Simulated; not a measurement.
### CePbS3 (model cell, started as cubic perovskite with Ce in the octahedra): from the cell to its phonons

The structure is cubic, space group Pm-3m (No. 221). The conventional cell has a = 5.157 Å, b = 5.157 Å, c = 5.157 Å, α = 90.00°, β = 90.00°, γ = 90.00°. Nearest to Pb lie 12 S at 3.65 Å. Nearest to Ce lie 6 S at 2.58 Å. S has 2 Ce at 2.58 Å nearest. Farther neighbours and most contacts between anions are not listed.

```yaml
method: DFT LDA, scalar-relativistic, plane waves, PAW; PAW set soft_1
program: unnamed code
settings_of_one_run: cutoff 420 eV, 8×8×8 k-mesh, 2×2×2 q-mesh, fixed occupations, PAW set soft 1
cost: 7 runs, 4.1 min in all on 8 threads of Arm Neoverse V2, shared host (the runs of this entry)
notes: The structure was built from a prototype and need not be the compound’s stable phase. In doubt: the program warns that the response may not be converged on this k-mesh (in some of the runs), which bears on the force constants and all frequencies. The program’s warnings: metallic iterate and vibrations at or below zero. The phonon runs are without spin polarisation, although Ce often carries a moment. The 4f shell is treated without a U, so valence and screening may be off. Spin-orbit coupling is left out, which can matter for the heavy elements here. The PAW files were made for PBE and serve the other functionals too. The starting cell was built on a prototype and not taken from a measurement, so the phase need not exist. With the macroscopic field of the longitudinal modes the top of the zone-centre spectrum lies at 412 cm⁻¹, against 359 cm⁻¹ without it. In at least one run the field response is not settled by the k meshes in reach, so its dielectric tensor, Born charges and longitudinal modes are rough. These are harmonic frequencies at zero temperature: anharmonic shifts, linewidths and thermal expansion are left out.
space_group_after_relaxation_within_0p01_a: Pm-3m
volume_per_atom: 27.4 Å³
gap_on_the_k_mesh: 0.567 eV
highest_optical_mode_at_the_zone_centre_no_lo_to_term: 359 cm⁻¹
top_of_the_zone_centre_spectrum_with_the_field: 412 cm⁻¹
lowest_optical_zone_centre_mode: -128 cm⁻¹
lowest_mode_on_the_q_mesh_acoustic_modes_at_gamma_apart: -164 cm⁻¹
highest_frequency_on_the_path_or_at_a_solved_wavevector: 435 cm⁻¹
imaginary_modes_on_the_2x2x2_q_mesh: yes
```

Modes are clearly imaginary (beyond 10i cm⁻¹) at 4 of the 4 irreducible wavevectors, most at q = (0, -0.5, -0.5) (164.3i cm⁻¹), so this structure is not a minimum of the energy. Without the field, the optical modes at Γ span -128 to 359 cm⁻¹ (negative means imaginary).

[Logs are printed without paths, hosts, clocks, repeated set-up lines and the standing remarks that a program may print on its own settings, such as how far it seeks lower states.]

[Hosts, paths, dates, database ids (printed as entryN), source tags and the programs' standing remarks are cut or masked in the printed files.]
